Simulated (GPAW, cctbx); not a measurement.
# How far are the atoms of ZnSnSb2 from free atoms?

Aim: compute the bonding part of the density of ZnSnSb2, find which reflections carry it, and see how it biases an ordinary refinement.

The structure was built from the chalcopyrite structure type, with a starting volume within about 10 % of a database entry's, and then relaxed; it need not be the stable form. All numbers below are calculated.

### 1. Relax the structure

The density hangs on the geometry, so cell and atoms are relaxed first, with the symmetry held. The cutoff is set higher than for the density because stress converges slowly with plane waves.

Settings: GPAW 26.7.0, PBE, 570 eV, 4×4×4 k-points, Fermi–Dirac width 0.1 eV, BFGS to 0.03 eV/Å.

```text
cell
1.0
     6.104820546    0.000000000    0.000000000
     0.000000000    6.104820546    0.000000000
    -3.052410273   -3.052410273    6.013248238
Sb Zn Sn
4 2 2
Direct
0.625000000 0.130000000 0.750000000
0.125000000 0.620000000 0.750000000
0.380000000 0.375000000 0.250000000
0.870000000 0.875000000 0.250000000
0.000000000 0.000000000 0.000000000
0.250000000 0.750000000 0.500000000
0.500000000 0.500000000 0.000000000
0.750000000 0.250000000 0.500000000
```

```console
$ OMP_NUM_THREADS=1 mpirun -n 4 gpaw python run.py > gpaw.log
```

```text
BFGS:    0      -26.850363        2.297689
BFGS:    1      -27.274841        1.874519
BFGS:    2      -28.379580        0.902625
BFGS:    3      -28.491248        0.697412
...
BFGS:   13      -28.680155        0.068468
BFGS:   14      -28.681088        0.051273
BFGS:   15      -28.681932        0.020582
cell  6.3691 6.3691 7.8261  114.01 114.01 90.00
volume 259.634 A^3, largest force 0.001 eV/A, largest stress 0.10 GPa
```

The cell moved far, while the k-mesh and basis were chosen for the start, so the final shape may be somewhat biased.

After 15 steps the volume has changed by +15.9 % and the energy by -1.832 eV; the largest stress left is 0.10 GPa. It took 18 min on 4 cores of Arm Neoverse V2 (shared host), peak memory 2.1 GiB.

Relaxed structure: I-42d (no. 122), a = 6.3691 Å, b = 6.3691 Å, c = 12.8007 Å, α = 90.00°, β = 90.00°, γ = 90.00°.

```csv
atom,mult.,x,y,z
Sb1,8,0.7762,1/4,1/8
Sn1,4,1/2,0,1/4
Zn1,4,0,1/2,1/4
```

### 2. Density and charge transfer

X-rays see the whole electron density, so the PAW density is rebuilt with its core regions. Subtracting spherical free atoms from the same code cancels the cores and leaves the deformation density Δρ, the part due to bonding.

Settings: PBE, 450 eV, 4×4×4 k-points, Fermi–Dirac width 0.1 eV; primitive cell of 8 atoms.

```console
$ OMP_NUM_THREADS=1 mpirun -n 4 gpaw python run.py > gpaw.log
```

```text
|iter:   1|       0s |  -28.483684 | +0.69 |       |
|iter:   2|       4s |  -28.607989 | -0.63 | -1.47 |
|iter:   3|       8s |  -28.436584 | -1.04 | -1.50 |
...
|iter:  13|      45s |  -28.399812c| -6.58 | -5.96c|
|iter:  14|      48s |  -28.399812c| -7.02 | -6.21c|
|iter:  15|      51s |  -28.399812c| -7.59c| -6.61c|
```

```text
gpts.py:43: UserWarning: Initial realspace grid (32,32,40) inconsistent with symmetries.
gpts.py:43: UserWarning: Initial realspace grid (32,32,40) inconsistent with symmetries.
gpts.py:43: UserWarning: Initial realspace grid (32,32,40) inconsistent with symmetries.
gpts.py:43: UserWarning: Initial realspace grid (32,32,40) inconsistent with symmetries.
gpts.py:70: UserWarning: Using symmetrized grid: (40,40,40).
gpts.py:70: UserWarning: Using symmetrized grid: (40,40,40).
gpts.py:70: UserWarning: Using symmetrized grid: (40,40,40).
gpts.py:70: UserWarning: Using symmetrized grid: (40,40,40).
grid (80, 80, 80)  electrons 364.000  moved by bonding 1.719 e
deformation density beyond 0.5 A of the nuclei: max 0.094, min -0.067 e/A^3
atom        x       y       z   Voronoi charge  moment
Sb1    0.9012  0.3750  0.2500     -0.074       0.00
Sb2    0.3488  0.8750  0.2500     -0.074       0.00
Sb3    0.1250  0.0988  0.7500     -0.074       0.00
Sb4    0.6250  0.6512  0.7500     -0.074       0.00
Sn5    0.7500  0.2500  0.5000      0.078       0.00
Sn6    0.5000  0.5000  0.0000      0.078       0.00
Zn7    0.2500  0.7500  0.5000      0.069       0.00
Zn8    0.0000  0.0000  0.0000      0.069       0.00
mean inner potential of superposed free atoms 14.259 V
total magnetic moment 0.000 muB
```

Deformation density in a plane through the shortest contact of the Sb atom at the origin, in 0.01 e/Å³ (clipped at ±99); x from -1.6 to 4.3 Å, y from 2.4 down to -2.4 Å:

```text
 -2   .   .  -4  -2  -1  -1  -1  -1  -1  -1  -1  -1  -1  -1  -1
 -6   .  -6  -4   0   0   0  -1  -1  -1  -1   0   0   0  -1  -1
 -3  -4  -1   4   3   1   0   0  -1  -1  -1   0   0   0   0   0
  0   3   7   9   5   1   0   0   0  -1  -2  -1   0   0   0   0
  1   4   7   5   2   0   1   2   2  -1  -4  -4  -4  -1   0   0
  0   1   1  -2   .  -3   2   6   5  -3  -4   .  -5  -4  -1  -1
 -1  -1  -1   .   .   .   1   9   6  -5   .   .   .  -4  -2  -1
 -1  -2  -3  -2   .  -2   2   7   5  -3  -5   .  -6  -3  -1   0
 -1   0  -1  -4  -3  -2   1   3   2  -1  -4  -4   0   3   2   1
  0   0   0  -1  -2  -1   0   1   1   0   1   5   8   8   4   1
 -1   0   0   0  -1  -1  -1   0   0   0   2   5   7   5   1   0
 -1  -1   0   0  -1  -1  -1  -1  -1  -1   0   1   0  -1  -2  -2
 -1  -1  -1  -1  -1  -1  -1  -1  -1  -1  -2  -2  -2   .   .  -2
```

Atoms in or within 0.15 Å of the plane: Sb (0.0, 0.0), Zn (2.7, 0.0), Zn (-1.1, 2.4) Å. Dots mark points within about 0.45 Å of a nucleus; large values next to them are atomic features.

Sb gains most (-0.07 e) and Sn loses most (+0.08 e); Sb is the most electronegative element, but the order of the others doesn't follow electronegativity. Such charges fall far short of formal ones, since overlapping free atoms already put density on their neighbours. Along the shortest contact from the Sb atom at the map's origin, Sb–Zn at 2.67 Å, Δρ is +0.09 e/Å³ at the midpoint and highest, +0.09, 1.20 Å from Sb (points within 0.5 Å of a nucleus left out): a bond charge, the mark of covalency. At the midpoints of other shortest contacts it is +0.09 (Sb–Sn, 2.86 Å) e/Å³. Point values carry grid noise of about 0.01 e/Å³. The run needed 15 iterations, 64 s.

### 3. From the density to structure factors

The Fourier components of Δρ, added to those of the free atoms, give the static X-ray structure factors; the Mott–Bethe relation turns them into the Fourier components V of the potential that fast electrons feel.

```text
static structure factors of the conventional cell: F in electrons, V (Mott-Bethe) in volts
   h  k  l      d  |F| table  |F| free   |F| DFT   change   |V| free  |V| DFT  change %
   1  0  1  5.7023    21.515    21.476    21.486    0.010     0.481    0.478     -0.6
   1  1  2  3.6832   454.134   454.304   455.146    0.843     7.173    7.071     -1.4
   1  0  3  3.5449    78.492    78.547    78.588    0.041     1.269    1.264     -0.4
   0  0  4  3.2002    74.026    74.176    74.700    0.524     1.250    1.202     -3.8
   2  0  0  3.1846    64.575    64.724    65.294    0.570     1.103    1.052     -4.6
   2  0  2  2.8511     9.115     9.118     9.037   -0.081     0.131    0.137      4.4
   2  1  1  2.7803    92.134    92.269    92.358    0.088     1.316    1.310     -0.5
   1  0  5  2.3754    71.101    71.343    71.669    0.326     0.929    0.912     -1.7
   2  1  3  2.3690    55.199    55.288    55.342    0.055     0.723    0.720     -0.4
   2  0  4  2.2573   559.299   558.904   557.868   -1.037     7.113    7.160      0.7
   2  2  0  2.2518   550.340   549.940   548.947   -0.993     6.990    7.034      0.6
   3  0  1  2.0944   116.378   116.689   116.755    0.066     1.415    1.413     -0.2
   3  1  0  2.0141    16.177    16.177    16.146   -0.031     0.194    0.195      0.6
   1  1  6  1.9281   379.334   378.940   377.753   -1.187     4.438    4.477      0.9
```

The largest X-ray change is -1.19 e on 116, 0.3 % of |F|. For electrons V goes as (Z − F)/g², so a change of F counts against Z − F, which is small at low angle and wherever the atoms' terms cancel: |V| of 200 moves by -4.6 % (1.10 to 1.05 V) against +0.9 % in |F|. The last three rows still change by up to 1.19 e; the table stops while the angles are still low. The tabulated Hartree–Fock atoms differ from the free DFT atoms by up to 0.40 e, so the choice of reference atom matters too.

### 4. The functional ladder

The same geometry is run with other functionals, to see whether the bonding signal is larger than the spread between approximations. Free atoms are LDA for LDA and PBE otherwise. Any other changed setting is in the row's label.

```csv
run,ΔF 204 (e),ΔF 220 (e),ΔF 112 (e),q(Sb) (e),moved (e),time
PBE,-1.037,-0.993,+0.843,-0.074,1.719,64 s
LDA,-0.992,-0.949,+0.725,-0.065,1.616,58 s
revPBE,-1.052,-1.007,+0.891,-0.079,1.774,66 s
```

At the base's settings ΔF(204) spans -1.052 to -0.992 e, a spread of 6 % of the PBE value; over the three listed reflections the spread is at most 20 %, so sign and size hold across the functionals. Times are from shared hosts.

### 5. Refining ordinary atoms against data with bonding

Routine crystallography fits spherical atoms. To see the bias, intensities are simulated from tabulated atoms plus the DFT change ΔF, so that bonding alone can misfit (8340 reflections of the full sphere, merged to the counts below, to 0.5 Å, 1.5 % proportional noise plus counting noise, assumed isotropic U as listed, Δρ smeared by the mean U) and refined with cctbx over different ranges.

| range | data | R1 | GooF | U Sb1 (true 0.0041) | U Sn1 (true 0.0041) | U Zn1 (true 0.005) | largest shift (Å) | Δρ max, min (e/Å³) |
| --- | --- | --- | --- | --- | --- | --- | --- | --- |
| all data | 1090 | 0.0051 | 0.95 | 0.0041 | 0.0041 | 0.0050 | 0.0001 | 0.23, -0.29 |
| low resolution, d > 0.84 | 232 | 0.0043 | 0.98 | 0.0041 | 0.0041 | 0.0049 | 0.0000 | 0.14, -0.12 |
| high order, d < 0.75 | 763 | 0.0055 | 0.95 | 0.0041 | 0.0041 | 0.0050 | 0.0001 | 0.19, -0.22 |
| occupancies free, d > 0.7 | 394 | 0.0045 | 0.97 | 0.0041 | 0.0041 | 0.0050 | 0.0001 | 0.19, -0.15 |

With all data GooF is 0.95, so at this noise the bonding hardly shows; the top residual peak, near noise level, lies 2.35 Å from Sb and 2.37 Å from Sn. No U is off by more than 3 s.u. at low resolution. With Sb1 held at 1 and the scale free, the other occupancies refine to Sn1 0.999(0.001) and Zn1 0.999(0.002), within three s.u. of full.

### 6. Answer

Bonding moves 1.72 e in the primitive cell of ZnSnSb2 and changes the structure factors of the conventional cell in the table above by at most 1.19 e (116, 0.3 %), and among reflections above 2 % of the strongest by up to 0.9 % (200). The shortest bond, Sb–Zn, has Δρ = +0.09 e/Å³ at its midpoint, a covalent bond charge. At the base's settings ΔF(204) spans -1.052 to -0.992 e, a spread of 6 % of the PBE value; over the three listed reflections the spread is at most 20 %, so sign and size hold across the functionals. With all data GooF is 0.95, so at this noise the bonding hardly shows. Limits: static density, frozen cores, no spin–orbit coupling.

[Outputs are excerpts: Python notices, other lines and further rows are left out; steps that failed or that the build refused (PBEsol, TPSS) are not shown.]

[Logs are printed without paths, hosts, clocks, repeated set-up lines and the standing remarks that a program may print on its own settings, such as how far it seeks lower states.]
